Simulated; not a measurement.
# Decaying states in the gap of AlZnInO4, part 2 of 2

Wanted: the relaxed cell of AlZnInO4, its band edges and its decay constants. It is built by putting Al for Ga in the ZnInGaO4 structure of space group R3m, with the volume rescaled by atomic radii. The parent structure comes from the Materials Project.

PBE DFT, plane waves, PAW files (the session's first sound run).

So far, gap on path (eV): step 3 (the bulk crystal and its band edges, PBE) 1.76; step 6 (LDA) 1.69.

The structure was built from a prototype and need not be the compound's stable phase.

## (7) Complex bands at another level

This step: LDA DFT, plane waves, PAW files; complex bands by layer matching along the plane's normal.

The complex bands at that level, over its own gap, at (0, 0) and (-0.5, 0).

Input file input.yaml:

```yaml
crystal:
  lattice:
    - [8.846331568, 0.0, 0.0]
    - [0.612657889, 3.234841566, 0.0]
    - [0.612657889, 1.559404079, 2.834159288]
  atoms:
    - { symbol: Zn, position: [0.6550118736, 0.7816627088, 0.7816627088] }
    - { symbol: In, position: [0.0134552058, 0.9955149314, 0.9955149314] }
    - { symbol: Al, position: [0.3613624486, 0.2128791838, 0.2128791838] }
    - { symbol: O, position: [0.8854112052, 0.7048629316, 0.7048629316] }
    - { symbol: O, position: [0.1420945831, 0.2859684723, 0.2859684723] }
    - { symbol: O, position: [0.3613045536, 0.8795651488, 0.8795651488] }
    - { symbol: O, position: [0.5813631301, 0.1395456233, 0.1395456233] }
kpoints:
  mp_grid: { grid: [8, 8, 8] }
scf:
  occupations: { method: fixed }
hamiltonian:
  xc: lda
output:
  eigenvalues: true
  transmission:
    leads: [[0, 0]]
    kpoints: [[0.0, 0.0], [-0.5, 0.0]]
    e_range: [-1.0, 2.69]
    de: 0.07
```

Started as:

```sh
$ dft run input.yaml --threads 2 --pin off --max-ram 4096MiB --backend cpu --events-out ev --progress --plain --runs-dir out
```

Elapsed: 51 s, on 2 threads of Arm Neoverse V2, shared host; peak memory 0.81 GiB; 100 s of CPU time.

This step gave:

| Property | Result |
| --- | --- |
| level to which the leads are filled | 0.8451 eV from the Fermi level |
| decay constant at the filling level, zone centre | 0.1854 Å⁻¹ |
| decay constant at the filling level, slowest listed point | 0.1854 Å⁻¹ |

K parallel (0, 0); values up to 1.5 1/Å, a degenerate pair printed once or twice; energies at which all values exceed this have no row. Table of Im kz of the slowest decaying states by energy, zero at the highest filled level on the SCF mesh:

| energy (eV) | decay 1 (Å⁻¹) | decay 2 (Å⁻¹) | decay 3 (Å⁻¹) | decay 4 (Å⁻¹) |
| --- | --- | --- | --- | --- |
| -1.00 | 0.0600 | 0.195 | 0.231 | 0.444 |
| -0.86 | 0.192 | 0.245 | 0.493 | 0.670 |
| -0.72 | 0.253 | 0.256 | 0.337 | 0.699 |
| -0.58 | 0.132 | 0.251 | 0.270 | 0.345 |
| -0.44 | 0.168 | 0.240 | 0.245 | 0.512 |
| -0.30 | 0.128 | 0.167 | 0.247 | 0.555 |
| -0.16 | 0.176 | 0.203 | 0.270 | 0.590 |
| -0.02 | 0.269 | 0.291 | 0.383 | 0.621 |
| 0.05 | 0.0959 | 0.189 | 0.301 | 0.316 |
| 0.19 | 0.148 | 0.318 | 0.340 | 0.385 |
| 0.33 | 0.171 | 0.333 | 0.434 | 0.437 |
| 0.47 | 0.183 | 0.347 | 0.481 | 0.504 |
| 0.61 | 0.187 | 0.358 | 0.520 | 0.562 |
| 0.75 | 0.187 | 0.369 | 0.554 | 0.609 |
| 0.89 | 0.183 | 0.378 | 0.586 | 0.649 |
| 1.03 | 0.174 | 0.386 | 0.615 | 0.683 |
| 1.17 | 0.161 | 0.393 | 0.643 | 0.711 |
| 1.31 | 0.143 | 0.399 | 0.671 | 0.734 |
| 1.45 | 0.117 | 0.404 | 0.699 | 0.752 |
| 1.59 | 0.0782 | 0.408 | 0.729 | 0.768 |
| 1.80 | 0.412 | 0.784 | 0.788 | 0.836 |
| 1.94 | 0.414 | 0.745 | 0.800 | 0.819 |
| 2.08 | 0.415 | 0.707 | 0.810 | 0.848 |
| 2.22 | 0.415 | 0.683 | 0.819 | 0.857 |
| 2.36 | 0.414 | 0.664 | 0.827 | 0.833 |
| 2.50 | 0.412 | 0.648 | 0.807 | 0.835 |
| 2.64 | 0.410 | 0.633 | 0.784 | 0.842 |

K parallel (0, 0). The Re kz of states that move upwards by energy, zero at the highest filled level on the SCF mesh:

| energy (eV) | channel 1 (Å⁻¹) | channel 2 (Å⁻¹) | channel 3 (Å⁻¹) |
| --- | --- | --- | --- |
| -1.00 | -0.695 | -0.245 | - |
| -0.86 | -0.805 | -0.391 | -0.168 |
| -0.72 | -0.540 | -0.275 | -0.0550 |
| -0.65 | -0.234 | - | - |
| -0.51 | -0.807 | -0.148 | - |
| -0.37 | -0.546 | - | - |
| -0.23 | -0.540 | -0.399 | 0.914 |
| -0.09 | -0.233 | -0.180 | - |
| -0.02 | -0.0872 | -0.0494 | - |
| 0.12 | - | - | - |
| 0.26 | - | - | - |
| 0.40 | - | - | - |
| 0.54 | - | - | - |
| 0.61 | - | - | - |
| 0.75 | - | - | - |
| 0.89 | - | - | - |
| 1.03 | - | - | - |
| 1.10 | - | - | - |
| 1.24 | - | - | - |
| 1.38 | - | - | - |
| 1.52 | - | - | - |
| 1.66 | - | - | - |
| 1.73 | 0.0509 | - | - |
| 1.87 | 0.111 | - | - |
| 2.01 | 0.152 | - | - |
| 2.15 | 0.186 | - | - |
| 2.29 | 0.218 | - | - |
| 2.36 | 0.233 | - | - |
| 2.50 | 0.261 | - | - |
| 2.64 | 0.289 | - | - |

K parallel (-0.5, 0); values up to 1.5 1/Å, a degenerate pair printed once or twice; energies at which all values exceed this have no row. Table of Im kz of the slowest decaying states by energy, zero at the highest filled level on the SCF mesh:

| energy (eV) | decay 1 (Å⁻¹) | decay 2 (Å⁻¹) | decay 3 (Å⁻¹) | decay 4 (Å⁻¹) |
| --- | --- | --- | --- | --- |
| -1.00 | 0.0678 | 0.141 | 0.235 | 0.459 |
| -0.79 | 0.0684 | 0.106 | 0.277 | 0.468 |
| -0.65 | 0.130 | 0.171 | 0.369 | 0.387 |
| -0.44 | 0.199 | 0.212 | 0.448 | 0.466 |
| -0.30 | 0.195 | 0.246 | 0.516 | 0.551 |
| -0.09 | 0.161 | 0.283 | 0.580 | 0.602 |
| -0.02 | 0.234 | 0.293 | 0.599 | 0.617 |
| 0.12 | 0.173 | 0.278 | 0.312 | 0.316 |
| 0.26 | 0.230 | 0.327 | 0.372 | 0.393 |
| 0.47 | 0.278 | 0.345 | 0.434 | 0.504 |
| 0.61 | 0.298 | 0.355 | 0.467 | 0.560 |
| 0.82 | 0.319 | 0.366 | 0.509 | 0.628 |
| 1.03 | 0.332 | 0.371 | 0.544 | 0.683 |
| 1.17 | 0.338 | 0.372 | 0.566 | 0.713 |
| 1.38 | 0.343 | 0.367 | 0.595 | 0.748 |
| 1.52 | 0.345 | 0.358 | 0.614 | 0.742 |
| 1.73 | 0.341 | 0.643 | 0.728 | 0.788 |
| 1.94 | 0.324 | 0.672 | 0.715 | 0.805 |
| 2.08 | 0.306 | 0.311 | 0.692 | 0.704 |
| 2.29 | 0.249 | 0.305 | 0.619 | 0.706 |
| 2.43 | 0.204 | 0.294 | 0.585 | 0.694 |
| 2.64 | 0.0932 | 0.273 | 0.555 | 0.681 |

At the listed wavevectors the last open channel is at -0.02 eV and the next at +1.73 eV on the grid. At +0.82 eV, the grid energy nearest the filling level (the middle of the gap on the SCF mesh), the slowest state at the listed wavevectors decays with κ = 0.185 Å⁻¹, its amplitude falling by e over 5.4 Å; the first such run, plane (101), gave 0.189 Å⁻¹.

## (8) A repeat with changed settings

This step: PBE DFT, plane waves, PAW files; complex bands by layer matching along the plane's normal; changed: output.transmission.leads = [[0, 3], [1, 6]], scf.max_iter = 75.

This run repeats an earlier one, its twin (the complex run, plane (101)), with two settings changed (output.transmission.leads, scf.max_iter; files written aside). The setting was drawn as a possible misstep, on purpose. Where the input is shown as a difference, that is against the step before, not the twin.

Edit input.yaml of step 7 so:

```diff
@@ -17,4 +17,5 @@
   occupations: { method: fixed }
+  max_iter: 75
 hamiltonian:
-  xc: lda
+  xc: pbe
 output:
@@ -22,5 +23,5 @@
   transmission:
-    leads: [[0, 0]]
+    leads: [[0, 3], [1, 6]]
     kpoints: [[0.0, 0.0], [-0.5, 0.0]]
-    e_range: [-1.0, 2.69]
-    de: 0.07
+    e_range: [-1.0, 2.76]
+    de: 0.08
```

Wall time 0.06 s (2 threads); peak memory 0.094 GiB.

The program refused the input before any cycle.

The program's message: “Error: inconsistent input (output.transmission.leads, crystal): the sites of the lead [3, 0] differ in their species, or no multiple of their step up to half the cell repeats the moments and Hubbard p …”

The change that led to it: output.transmission.leads = [[0, 3], [1, 6]].

## (9) Summary of results

```
band gap                                         : 1.76 eV
least decay constant at mid-gap, normal to (101) : 0.189 Å⁻¹
least decay constant at mid-gap, normal to (001) : 0.186 Å⁻¹
least decay constant, LDA                        : 0.185 Å⁻¹
```

With PBE, the slowest decay at the wavevectors tried is κ = 0.186 Å⁻¹, normal to (001). Through such a film the transmission near mid-gap falls as exp(−2κd), a factor of ten every 6.2 Å. The directions tried decay at nearly the same rate. A free electron under a barrier of half the gap would need a mass of 0.15 mₑ to decay at this rate. With LDA the gap goes from 1.76 to 1.69 eV and the decay constant, over the first 2 listed wavevectors, from 0.189 to 0.185 Å⁻¹. The compound is made up by substitution; its stability against other phases and against distortions of the cell's symmetry was not tested. A semilocal functional narrows gaps, so real decay constants are likely larger.

[Logs are printed without paths, hosts, clocks, repeated set-up lines and the standing remarks that a program may print on its own settings, such as how far it seeks lower states.]

[Hosts, paths, dates, database ids (printed as entryN), source tags and the programs' standing remarks are cut or masked in the printed files.]

[New means built here by substitution; the compound itself may be known and measured.]
